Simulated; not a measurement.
**What do other settings change for (10,0) carbon nanotube (120 atoms)?**

The cell holds 120 atoms: 120 C. Its edges and angles: a = 19.830 Å, b = 19.830 Å, c = 12.783 Å, α = 90.0°, β = 90.0°, γ = 90.0°. It derives from C (graphene). Graphene sheet (a = 2.46 Å) rolled into a (10,0) tube of diameter 7.83 Å, 3 periods, 12 Å of vacuum; not relaxed, displaced by a Gaussian of 0.02 Å. Vacuum lies along a and b. The structure repeats along c.

Geometry: as in the input.

Reference run: Kohn-Sham DFT, PBE+D3(BJ), PAW (set soft_2), plane waves, cutoff 420 eV, Γ point, gaussian smearing of 0.025 eV.

| Property | Result |
| --- | --- |
| r.m.s. force component | 1.199 eV/Å |
| gap (highest filled to lowest empty level) | 0.8947 eV |
| SCF cycles | 12 |
| time | 1.9 min on 4 threads of Arm Neoverse V2, shared host |

Variants, in no order:
A. functional PBEsol+D3(BJ)
B. JTH PAW set (780 eV)
C. dispersion D4
D. cutoff 200 eV
E. cutoff 250 eV

**Question.** Rank the variants by how far their forces lie from the reference's, least first.

B, C, A, E, D.

```csv
variant,"Δ force, r.m.s. (meV/Å)",share of r.m.s. force (%)
B. JTH PAW set (780 eV),4.93,0.411
C. dispersion D4,18.6,1.55
A. functional PBEsol+D3(BJ),34.4,2.87
E. cutoff 250 eV,125,10.4
D. cutoff 200 eV,259,21.6
```

[Logs are printed without paths, hosts, clocks, repeated set-up lines and the standing remarks that a program may print on its own settings, such as how far it seeks lower states.]

[Hosts, paths, dates, database ids (printed as entryN), source tags and the programs' standing remarks are cut or masked in the printed files.]
